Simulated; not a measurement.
Entries from a set of simulations; values are calculated unless marked as measured.

**Cu-Os-Os-Cu stack of (111) layers: Migdal–Eliashberg transition temperature**

The cell holds 4 atoms: 2 Cu and 2 Os. Cell: a = 2.682 Å, b = 2.682 Å, c = 37.074 Å, α = 90.0°, β = 90.0°, γ = 120.0°. Vacuum lies along c.

```xyz
4
Lattice="2.6824 0.0000 0.0000 -1.3412 2.3230 0.0000 0.0000 0.0000 37.0736" Properties=species:S:1:pos:R:3
Cu    0.0000    0.0000    5.5557
Os    0.0000    1.5487    7.7579
Os    1.3412    0.7743    9.8789
Cu    0.0000    0.0000   12.0811
```

```yaml
method: DFT PBE, scalar-relativistic, plane waves, PAW; PAW set soft_1
program: unnamed code
settings_of_one_run: cutoff 420 eV, 12×12×1 k-mesh, Methfessel-Paxton occupations, smearing width 0.2 eV, 24×24×1 scattering mesh, 3×3×1 q-mesh, PAW set soft 1
cost: 10 runs, 40 min in all on 4 threads of Arm Neoverse V1, shared host (the runs of this entry)
notes: Values taken over the cell’s volume include its vacuum. The program’s warnings: symmetry narrowed by fft grid. No spin–orbit coupling, which matters for Os. The structure is a hand-built model. By the run’s own test λ is not converged in the fine mesh: it moves by 14 % between the two finest, and by up to 34 % in the other runs. The run’s transport test calls it not converged in the mesh. μ* is a typed number, phonons are harmonic, and spin fluctuations are left out; at μ* = 0.13 McMillan’s formula turns 1 % in λ into about 3.6 % in Tc.
meshes: q 3×3×1, k 12×12×1, scattering 24×24×1
coupling_constant_lambda: 0.613
log_mean_phonon_energy_omega_log: 14.4 meV
allen_dynes_tc_at_mu_star_0p1: 4.2 K
allen_dynes_tc_at_mu_star_0p13: 2.99 K
anisotropic_eliashberg_tc_at_mu_star_0p1: 5.81 K
anisotropic_eliashberg_tc_at_mu_star_0p13: 4.65 K
```

In the last run (PBE, q 3×3×1, k 12×12×1, scattering 24×24×1), with λ = 0.61 and ħω_log = 14.4 meV, Tc at μ* = 0.13 is 2.9 K by McMillan's formula, 3.0 K by Allen and Dynes's and 4.7 K by the anisotropic Eliashberg equations. Raising μ* from 0.10 to 0.16 lowers the Allen–Dynes value from 4.2 to 2.0 K.

[Logs are printed without paths, hosts, clocks, repeated set-up lines and the standing remarks that a program may print on its own settings, such as how far it seeks lower states.]

[Hosts, paths, dates, database ids (printed as entryN), source tags and the programs' standing remarks are cut or masked in the printed files.]
